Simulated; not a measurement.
# Scatterers in a linear Ag-W chain

Aim: how strongly do single defects scatter electrons in this chain?

Program: an electronic-structure code. Level of theory: DFT PBE, plane waves, PAW; relaxation of a chain's period, in the first sound run; inputs show where later runs differ. Results are calculated unless marked as measured.

## (1) The starting structure

The cell holds 2 atoms: 1 Ag and 1 W. Cell: a = 7.500 Å, b = 7.500 Å, c = 5.956 Å, α = 90.0°, β = 90.0°, γ = 90.0°. Vacuum lies along a and b. The structure's axis is c.

## (2) The relaxed wire

Band widths follow the bond lengths, so the chain is relaxed first. The atoms and the third cell vector are free; the box across stays fixed as vacuum. Moments are seeded so that a magnetic state can form if it lies lower. A Fermi-Dirac smearing is set since the result may be a metal. The pressure printed is a third of the stress's trace over the whole box, vacuum included; only the stress along the axis is relaxed.

The input, input.yaml:

```yaml
crystal:
  lattice:
    - [7.5, 0.0, 0.0]
    - [0.0, 7.5, 0.0]
    - [0.0, 0.0, 5.9558]
  atoms:
    - { symbol: Ag, position: [0.5, 0.5, 0.0], spin: 0.5 }
    - { symbol: W, position: [0.5, 0.5, 0.5], spin: 2.0 }
magnetization:
  spin_polarized: true
kpoints:
  mp_grid: { grid: [1, 1, 14] }
scf:
  occupations: { method: fermi_dirac, width: 0.05 }
hamiltonian:
  xc: pbe
relax:
  cell: { fix: [a, b, alpha, beta, gamma] }
  max_steps: 60
```

On the command line:

```bash
$ dft run input.yaml --threads 4 --pin off --max-ram 8192MiB --backend cpu --events-out ev --progress --plain --runs-dir out
```

Numbers of over 12 decimals in the logs are rounded to 6 here.

Log:

```text
Engine: dft, x86_64-unknown-linux-gnu
Pseudopotentials: kind: paw
Pseudopotential: Ag, paw, valence charge 19, recommended cutoff 420 eV (normal), Ag.paw
Pseudopotential: W, paw, valence charge 14, recommended cutoff 420 eV (normal), W.paw
Functional definition: PBE
  parameter kappa = 0.804
  parameter beta = 0.066725
  exchange = pbe_x(kappa = kappa, mu = beta*pi^2/3)
  correlation = pbe_c(beta = beta)
Crystal: 2 atoms, lattice volume = 335.014 Å³
Basis set: ecut = 420 eV, 6523 PW (Γ), exchange–correlation on 108×108×80 points (8 copies of the dense FFT grid, shifted against one another)
Bands: 22, of which v1, the nominal top of the filled ones, is band 17 counted from 1 (16 counted from 0)
Symmetry: 16 space group operations
Space group: P4/mmm (ITA 123), of the structure as read, at distance tolerance 6.9e-5 Å
Magnetic group: BNS 123.339 (UNI 999), of the structure as read, at distance tolerance 6.9e-5 Å
k-points: 8 of 14
Non-local potential: Ag, projectors of the file, l = 0: 3, l = 1: 2, l = 2: 2, l = 3: 1
Non-local potential: W, projectors of the file, l = 0: 3, l = 1: 2, l = 2: 2, l = 3: 1
PAW form: soft (Blöchl's): semilocal exchange-correlation on the pseudo side does not see the compensation charge
PAW one-centre angular grid: Ag, 590 points (default); XC on 64 Gauss nodes
PAW one-centre angular grid: W, 590 points (default); XC on 64 Gauss nodes
Initial density: superposition of atomic densities (neutral atoms: chi_scale 0, normalization atom)
Starting moments: Σ|m| = 2.5 μB on 2 of 2 sites
Initial wavefunctions: pseudopotential atomic-orbital guess
Functional: x = pbe(κ = 0.804, μ = 0.219515), c = pbe(β = 0.066725)
iter 1 solved again at ethr=1.18e-3 eV; its pass at ethr=3.10e-3 eV (dr2=3.89e-1 eV) is discarded
SCF iter   1: F=—  HF=-17965.060048 eV  |F-HF|=—  |Δ(HF+E_count)|=         —  Δρ=1.01e-2 (↑9.19e-3 ↓1.01e-2)  dr2=3.99e-1  dr2_m=1.92e-1  M=3.059 μB ∫|m|=3.070 μB  β_m=0.30  ethr=1.18e-3  ⟨swp⟩=1.0  Hψ=1977  notcnv=0
Mixer restart at iter 1: flushing history
preconditioner: auto → LDOS  [metal: Δε(μ)=0.029 eV  Ē_g=3.577 eV  σ=0.050 eV  W_gap=0.14  n_scr=30 (ndim 8)  ℏωp=8.4 eV  f_vac=0.665  D(μ)=17.52/eV (n_scr^D=160)]
spin=Collinear: LDOS preconditioning applied to the charge; magnetization (m = ρ↑ − ρ↓) channel mixes plain (no charge-response kernel on spin).
SCF iter   2: F=—  HF=-17965.173891 eV  |F-HF|=—  |Δ(HF+E_count)|=   1.14e-1  Δρ=8.74e-3 (↑7.77e-3 ↓8.74e-3)  dr2=1.37e-1  dr2_m=1.83e-1  M=3.407 μB ∫|m|=3.411 μB  β_m=0.64  ethr=1.18e-3  ⟨swp⟩=2.4  Hψ=527  notcnv=0
SCF iter   3: F=—  HF=-17966.694436 eV  |F-HF|=—  |Δ(HF+E_count)|=         —  Δρ=1.20e-2 (↑1.20e-2 ↓8.25e-3)  dr2=1.75e-1  dr2_m=3.02e-1  M=4.693 μB ∫|m|=4.694 μB  β_m=0.64  ethr=4.15e-4  ⟨swp⟩=2.6  Hψ=682  notcnv=0
Mixer restart at iter 3: flushing history
SCF iter   4: F=—  HF=-17966.757885 eV  |F-HF|=—  |Δ(HF+E_count)|=   6.34e-2  Δρ=3.79e-3 (↑3.79e-3 ↓2.81e-3)  dr2=1.60e-2  dr2_m=3.13e-2  M=4.723 μB ∫|m|=4.726 μB  β_m=0.78  ethr=4.15e-4  ⟨swp⟩=2.5  Hψ=677  notcnv=0
SCF iter   5: F=—  HF=-17966.806492 eV  |F-HF|=—  |Δ(HF+E_count)|=   4.86e-2  Δρ=1.04e-3 (↑1.04e-3 ↓7.96e-4)  dr2=4.36e-3  dr2_m=1.39e-3  M=4.813 μB ∫|m|=4.816 μB  β_m=0.77  ethr=4.86e-5  ⟨swp⟩=2.4  Hψ=718  notcnv=0  defer=4
SCF iter   6: F=—  HF=-17966.811318 eV  |F-HF|=—  |Δ(HF+E_count)|=   4.83e-3  Δρ=3.32e-4 (↑3.32e-4 ↓3.04e-4)  dr2=3.58e-4  dr2_m=1.96e-4  M=4.827 μB ∫|m|=4.831 μB  β_m=0.85  ethr=1.32e-5  ⟨swp⟩=2.0  Hψ=691  notcnv=0  defer=17
SCF iter   7: F=—  HF=-17966.812528 eV  |F-HF|=—  |Δ(HF+E_count)|=   1.21e-3  Δρ=1.21e-4 (↑1.21e-4 ↓8.91e-5)  dr2=1.26e-4  dr2_m=1.33e-5  M=4.839 μB ∫|m|=4.843 μB  β_m=0.89  ethr=1.09e-6  ⟨swp⟩=2.2  Hψ=609  notcnv=0  defer=17
SCF iter   8: F=—  HF=-17966.812559 eV  |F-HF|=—  |Δ(HF+E_count)|=   3.08e-5  Δρ=4.84e-5 (↑4.84e-5 ↓2.29e-5)  dr2=1.15e-5  dr2_m=2.41e-6  M=4.841 μB ∫|m|=4.845 μB  β_m=0.92  ethr=3.81e-7  ⟨swp⟩=2.0  Hψ=508  notcnv=0  defer=17
SCF iter   9: F=—  HF=-17966.812554 eV  |F-HF|=—  |Δ(HF+E_count)|=   5.07e-6  Δρ=1.14e-5 (↑1.14e-5 ↓5.72e-6)  dr2=7.98e-7  dr2_m=5.64e-8  M=4.840 μB ∫|m|=4.845 μB  β_m=0.95  ethr=3.49e-8  ⟨swp⟩=2.0  Hψ=529  notcnv=0  defer=17
SCF iter  10: F=—  HF=-17966.812554 eV  |F-HF|=—  |Δ(HF+E_count)|=   6.46e-7  Δρ=2.08e-6 (↑2.08e-6 ↓1.44e-6)  dr2=2.32e-8  dr2_m=2.10e-9  M=4.840 μB ∫|m|=4.845 μB  β_m=0.97  ethr=2.42e-9  ⟨swp⟩=2.0  Hψ=494  notcnv=0  defer=17
SCF iter  11: F=-17966.812554 eV  HF=-17966.812554 eV  |F-HF|=8.69e-10  |Δ(HF+E_count)|=   2.94e-8  Δρ=4.31e-7 (↑4.31e-7 ↓3.48e-7)  dr2=1.20e-9  dr2_m=2.14e-10  M=4.840 μB ∫|m|=4.845 μB  ethr=7.02e-11  ⟨swp⟩=2.1  Hψ=1236  notcnv=0
SCF 1 converged in 11 iterations: F = -17966.812554 eV  dr2 = 1.20e-9
  greatest PAW one-centre occupation: 1.000 electrons in one spin orbital (limit 2), on the Ag atom at site 0 (counted from 0), in its partial waves of l = 0
relax step   1: F+E_penalty+E_count = -17966.81255434 eV  Δ(F+E_penalty+E_count) = +0.000e0 eV  max|allowed force component| = 1.199e-28 eV/Å  Δτ_max = 0.0000 Å  P = -0.865 GPa  Ω = 335.014 Å³  fix = [a, b, alpha, beta, gamma]  reactions: a -0.154, b -0.154 GPa  (11 SCF iters, dr2 threshold 1.00e-7 eV, accepted)
Crystal: 2 atoms, lattice volume = 320.645 Å³
Basis set: ecut = 420 eV, 6259 PW (Γ), exchange–correlation on 108×108×80 points (8 copies of the dense FFT grid, shifted against one another)
Initial density: handed on by an earlier stage of this run
Starting moments: Σ|m| = 2.5 μB on 2 of 2 sites; this step starts from the density that it was given
Initial wavefunctions: those handed on with the density
iter 1 solved again at ethr=5.73e-5 eV; its pass at ethr=3.10e-3 eV (dr2=1.89e-2 eV) is discarded
SCF iter   1: F=—  HF=-17967.000581 eV  |F-HF|=—  |Δ(HF+E_count)|=         —  Δρ=1.82e-3 (↑1.82e-3 ↓1.28e-3)  dr2=2.08e-2  dr2_m=2.59e-3  M=4.773 μB ∫|m|=4.775 μB  β_m=0.30  ethr=5.73e-5  ⟨swp⟩=2.3  Hψ=2068  notcnv=0
preconditioner: auto → LDOS  [metal: Δε(μ)=0.071 eV  Ē_g=4.740 eV  σ=0.050 eV  W_gap=0.34  n_scr=30 (ndim 8)  ℏωp=8.6 eV  f_vac=0.678  D(μ)=4.09/eV (n_scr^D=18)]
spin=Collinear: LDOS preconditioning applied to the charge; magnetization (m = ρ↑ − ρ↓) channel mixes plain (no charge-response kernel on spin).
SCF iter   2: F=—  HF=-17966.998057 eV  |F-HF|=—  |Δ(HF+E_count)|=   2.52e-3  Δρ=1.16e-3 (↑1.16e-3 ↓7.53e-4)  dr2=7.10e-3  dr2_m=1.30e-3  M=4.780 μB ∫|m|=4.782 μB  β_m=0.49  ethr=5.73e-5  ⟨swp⟩=1.9  Hψ=465  notcnv=0
[...]
SCF iter   3: F=—  HF=-17967.121871 eV  |F-HF|=—  |Δ(HF+E_count)|=   1.08e-4  Δρ=6.78e-4 (↑6.78e-4 ↓4.40e-4)  dr2=9.40e-4  dr2_m=5.45e-4  M=4.700 μB ∫|m|=4.701 μB  β_m=0.62  ethr=1.47e-5  ⟨swp⟩=2.5  Hψ=465  notcnv=0
SCF iter   4: F=—  HF=-17967.122339 eV  |F-HF|=—  |Δ(HF+E_count)|=   4.69e-4  Δρ=9.44e-5 (↑8.54e-5 ↓9.44e-5)  dr2=9.73e-5  dr2_m=5.84e-6  M=4.707 μB ∫|m|=4.709 μB  β_m=0.79  ethr=2.85e-6  ⟨swp⟩=2.0  Hψ=499  notcnv=0
SCF iter   5: F=—  HF=-17967.122379 eV  |F-HF|=—  |Δ(HF+E_count)|=   3.98e-5  Δρ=2.22e-5 (↑2.22e-5 ↓1.82e-5)  dr2=1.36e-6  dr2_m=4.13e-7  M=4.710 μB ∫|m|=4.712 μB  β_m=0.89  ethr=2.95e-7  ⟨swp⟩=2.2  Hψ=493  notcnv=0
SCF iter   6: F=—  HF=-17967.122383 eV  |F-HF|=—  |Δ(HF+E_count)|=   4.25e-6  Δρ=6.13e-6 (↑6.13e-6 ↓5.60e-6)  dr2=3.00e-8  dr2_m=7.40e-8  M=4.711 μB ∫|m|=4.714 μB  β_m=0.95  ethr=4.12e-9  ⟨swp⟩=2.0  Hψ=515  notcnv=0
SCF iter   7: F=-17967.122384 eV  HF=-17967.122384 eV  |F-HF|=3.08e-8  |Δ(HF+E_count)|=   2.60e-7  Δρ=3.50e-6 (↑3.50e-6 ↓1.97e-6)  dr2=5.34e-8  dr2_m=1.60e-8  M=4.712 μB ∫|m|=4.714 μB  ethr=9.09e-11  ⟨swp⟩=2.1  Hψ=1281  notcnv=0
SCF 3 converged in 7 iterations: F = -17967.122384 eV  dr2 = 5.34e-8
relax step   3: F+E_penalty+E_count = -17967.12238358 eV  Δ(F+E_penalty+E_count) = -1.242e-1 eV  max|allowed force component| = 6.942e-29 eV/Å  Δτ_max = 0.0000 Å  P = -0.271 GPa  Ω = 304.313 Å³  energy of the carried Pulay correction = +1.313e-3 eV  fix = [a, b, alpha, beta, gamma]  reactions: a -0.157, b -0.157 GPa  (7 SCF iters, dr2 threshold 2.00e-7 eV, accepted)
[...]
relax step   4: F+E_penalty+E_count = -17967.12718849 eV  Δ(F+E_penalty+E_count) = -4.805e-3 eV  max|allowed force component| = 3.155e-29 eV/Å  Δτ_max = 0.0000 Å  P = -0.001 GPa  Ω = 297.906 Å³  energy of the carried Pulay correction = +1.614e-3 eV  fix = [a, b, alpha, beta, gamma]  reactions: a -0.157, b -0.157 GPa  (7 SCF iters, dr2 threshold 2.00e-7 eV, accepted)
[...]
relax step   5: F+E_penalty+E_count = -17967.12920040 eV  Δ(F+E_penalty+E_count) = -2.012e-3 eV  max|allowed force component| = 2.524e-29 eV/Å  Δτ_max = 0.0000 Å  P = -0.113 GPa  Ω = 300.362 Å³  energy of the carried Pulay correction = +1.497e-3 eV  fix = [a, b, alpha, beta, gamma]  reactions: a -0.157, b -0.157 GPa  (6 SCF iters, dr2 threshold 2.00e-7 eV, accepted)
Basis set: ecut = 420 eV, 5913 PW (Γ), exchange–correlation on 108×108×72 points (8 copies of the dense FFT grid, shifted against one another)
Initial wavefunctions: pseudopotential atomic-orbital guess (no wavefunctions were taken with the density)
iter 1 solved again at ethr=2.81e-7 eV; its pass at ethr=3.10e-3 eV (dr2=9.28e-5 eV) is discarded
SCF iter   1: F=—  HF=-17967.128012 eV  |F-HF|=—  |Δ(HF+E_count)|=         —  Δρ=5.55e-5 (↑5.29e-5 ↓5.55e-5)  dr2=4.93e-6  dr2_m=1.64e-7  M=4.686 μB ∫|m|=4.689 μB  β_m=0.65  ethr=2.81e-7  ⟨swp⟩=3.4  Hψ=2570  notcnv=0
preconditioner: auto → Resta (q_TF=auto, 1.888 Å⁻¹)  ε∞=4.0  [insulator: Δε(μ)=0.146 eV  Ē_g=5.097 eV  σ=0.050 eV  W_gap=0.52  n_scr=38 (ndim 8)  ℏωp=8.8 eV  f_vac=0.680  D(μ)=2.72/eV (n_scr^D=10)  ε∞_Penn≈4.0  vacuum switching on, ρ_ref=1.9e-3 e/Å³]
spin=Collinear: Resta preconditioning applied to the charge; magnetization (m = ρ↑ − ρ↓) channel mixes plain (no charge-response kernel on spin).
SCF iter   2: F=—  HF=-17967.127853 eV  |F-HF|=—  |Δ(HF+E_count)|=   1.59e-4  Δρ=2.10e-5 (↑2.00e-5 ↓2.10e-5)  dr2=1.50e-6  dr2_m=2.45e-8  M=4.686 μB ∫|m|=4.689 μB  β_m=0.54  ethr=1.49e-8  ⟨swp⟩=2.0  Hψ=608  notcnv=0
SCF iter   3: F=—  HF=-17967.127853 eV  |F-HF|=—  |Δ(HF+E_count)|=   6.41e-7  Δρ=9.85e-6 (↑9.47e-6 ↓9.85e-6)  dr2=2.00e-7  dr2_m=5.61e-9  M=4.686 μB ∫|m|=4.689 μB  β_m=0.56  ethr=4.54e-9  ⟨swp⟩=2.0  Hψ=463  notcnv=0
SCF iter   4: F=—  HF=-17967.127853 eV  |F-HF|=—  |Δ(HF+E_count)|=   2.76e-7  Δρ=1.58e-6 (↑1.58e-6 ↓1.45e-6)  dr2=1.04e-8  dr2_m=8.96e-10  M=4.686 μB ∫|m|=4.689 μB  β_m=0.76  ethr=6.06e-10  ⟨swp⟩=2.0  Hψ=575  notcnv=0
SCF iter   5: F=—  HF=-17967.127853 eV  |F-HF|=—  |Δ(HF+E_count)|=   1.26e-8  Δρ=3.23e-7 (↑3.23e-7 ↓2.28e-7)  dr2=2.07e-10  dr2_m=1.64e-10  M=4.686 μB ∫|m|=4.688 μB  β_m=0.88  ethr=3.16e-11  ⟨swp⟩=2.0  Hψ=493  notcnv=0
SCF iter   6: F=—  HF=-17967.127853 eV  |F-HF|=—  |Δ(HF+E_count)|=   1.50e-8  Δρ=8.53e-8 (↑7.30e-8 ↓8.53e-8)  dr2=1.56e-11  dr2_m=1.46e-11  M=4.686 μB ∫|m|=4.688 μB  β_m=0.94  ethr=1.00e-12  ⟨swp⟩=2.0  Hψ=513  notcnv=0
SCF iter   7: F=-17967.127853 eV  HF=-17967.127853 eV  |F-HF|=0.00e0  |Δ(HF+E_count)|=  5.09e-11  Δρ=2.53e-8 (↑2.53e-8 ↓2.02e-8)  dr2=2.48e-12  dr2_m=9.15e-13  M=4.686 μB ∫|m|=4.688 μB  ethr=1.00e-12  ⟨swp⟩=4.8  Hψ=1567  notcnv=0
SCF 6 converged in 7 iterations: F = -17967.127853 eV  dr2 = 2.48e-12
relax step   6: F+E_penalty+E_count = -17967.12785345 eV  Δ(F+E_penalty+E_count) = +1.347e-3 eV  max|allowed force component| = 1.704e-28 eV/Å  Δτ_max = 0.0000 Å  P = -0.115 GPa  Ω = 300.362 Å³  fix = [a, b, alpha, beta, gamma]  reactions: a -0.158, b -0.158 GPa  stress off target by 2.86e-2 GPa on what of the cell is left free  SCF on the basis re-selected at this cell (its energy is not comparable with the rows above)  (7 SCF iters)
basis re-selected at this cell: Δ(F+E_penalty+E_count) = +1.347e-3 eV, ΔP = -0.001 GPa vs the last step (what re-selecting the basis moved, of the pressure what is left beyond the Pulay correction that the steps carried, after the strain that the cell walked since its last selection, with what the two solves' SCF thresholds leave and, on support functions, any second-order correction that the steps lacked; it is no measure of the basis error at this ecutwfc). The dense FFT grid was sized anew with the basis: this SCF ran on 54×54×36 points, the steps before it on 54×54×40, so part of this shift can come from that change (see relax.cell in the input reference). [rest of the remark cut]
SCF converged after 7 iterations
Magnetization: 4.6861 μB (18.8430 up, 14.1570 down)
Absolute magnetization: 4.6910 μB (∫|ρ↑−ρ↓|, with the PAW one-centre terms)
Spin contamination: 0.0202 ħ² per cell (⟨S²⟩ above its minimum at these occupations)
Per-site moments (μB) at R_I (Å): [(0.056442, 1.101326), (2.846498, 1.101326)]
Free energy (F): -17967.127853 eV
Harris-Foulkes:  -17967.127853 eV  (|F-HF|=0.00e0)
Internal energy: -17967.106271 eV  (E = F + TS)
E sigma→0 (E₀):  -17967.117062 eV
Entropy (-TS):   -0.021583 eV (-10.791 meV/atom)
Fermi energy:    -1.876693 eV
--- Per-component energies (eV) ---
  E_band       = -990.526474
  E_kinetic    = 972.282341
  E_local      = -8778.891532  (includes V_loc(G=0)·N_el)
  E_nonlocal   = 87.113656
  E_hartree    = 3866.518026
  E_xc         = -444.951435
  E_vxc        = -464.415727  (∫ρ·V_xc dr)
  E_paw        = -12466.615343  (= ΣΔE_a)
  E_vpaw       = -539.651639  (= ΣTr[D̂ρ^β])
  E_aug_tail   = 0.000251  (compensation charges beyond the density's cutoff)
  E_ewald      = -1202.562235
  E_smearing   = -0.021583  (= −TS)
  E_closure    = -0.000000  (closes the sum)
  Σ components = -17967.127853   (vs F -17967.127853, Δ=0.00e0)
--- Forces (eV/Å), atoms counted from 1 ---
  atom   1  Ag     0.00000000     0.00000000     0.00000000
  atom   2  W      0.00000000    -0.00000000     0.00000000
  max |Σ_I F_I| component: 4.67e-28 eV/Å
--- Stress (GPa, compression-positive) ---
       -0.157721       0.000000       0.000000
        0.000000      -0.157721       0.000000
        0.000000       0.000000      -0.028575
  P = ⅓ Tr σ = -0.1147 GPa (-1.147 kbar)
--- Relaxed structure (5 steps of the walk, 5 accepted, 1 SCFs on fresh bases) ---
  F+E_penalty+E_count = -17967.12785345 eV   max|allowed force component| = 1.704e-28 eV/Å   (the final SCF, on the basis selected at the relaxed cell)
  cell:  # Å, volume = 300.3615 Å³
    - [7.5, 0.0, 0.0]
    - [0.0, 7.5, 0.0]
    - [0.0, 0.0, 5.339761]
  atoms:
    - { symbol: Ag, position: [0.5, 0.5, 0.0] }
    - { symbol: W, position: [0.5, 0.5, 0.5] }
```

Wall time 8.5 s (4 threads of Intel Xeon Platinum 8375C at 2.90GHz (Ice Lake), shared host); peak memory 0.71 GiB; 30 s of CPU time.

Step by step:

```csv
step,energy less that of the first step (eV),largest force component (eV/Å),pressure (GPa),volume (Å³)
1,0.0000,0.0000,-0.87,335.01
2,-0.1856,0.0000,-0.69,320.65
3,-0.3098,0.0000,-0.27,304.31
4,-0.3146,0.0000,0.00,297.91
5,-0.3166,0.0000,-0.11,300.36
6*,-0.3153,0.0000,-0.11,300.36
```

Relaxation steps marked * repeat the geometry before them on a plane-wave basis chosen anew for their cell, so energy and pressure can jump there.

The run keeps the 16 symmetry operations that it works with, so distortions that break them were not tested.

```csv
cell as run,before,after,change
c (Å),5.956,5.340,-10.3 %
```

The relaxed structure:

```xyz
2
Lattice="7.5000 0.0000 0.0000 0.0000 7.5000 0.0000 0.0000 0.0000 5.3398" Properties=species:S:1:pos:R:3
Ag    3.7500    3.7500    0.0000
W     3.7500    3.7500    2.6699
```

This step gave:

```
energy at zero smearing    : -17967.1171 eV
total moment               : 4.686 μB
absolute moment            : 4.691 μB
cell length along the wire : 5.340 Å
```

Site moment by atom:

```csv
atom,site moment (μB)
Ag1,0.06
W2,2.85
```

The cell's length comes to 5.340 Å with an absolute moment of 4.69 μB a cell.

(Continued in part 2 of 3.)

[Logs are printed without paths, hosts, clocks, repeated set-up lines and the standing remarks that a program may print on its own settings, such as how far it seeks lower states.]

[Hosts, paths, dates, database ids (printed as entryN), source tags and the programs' standing remarks are cut or masked in the printed files.]
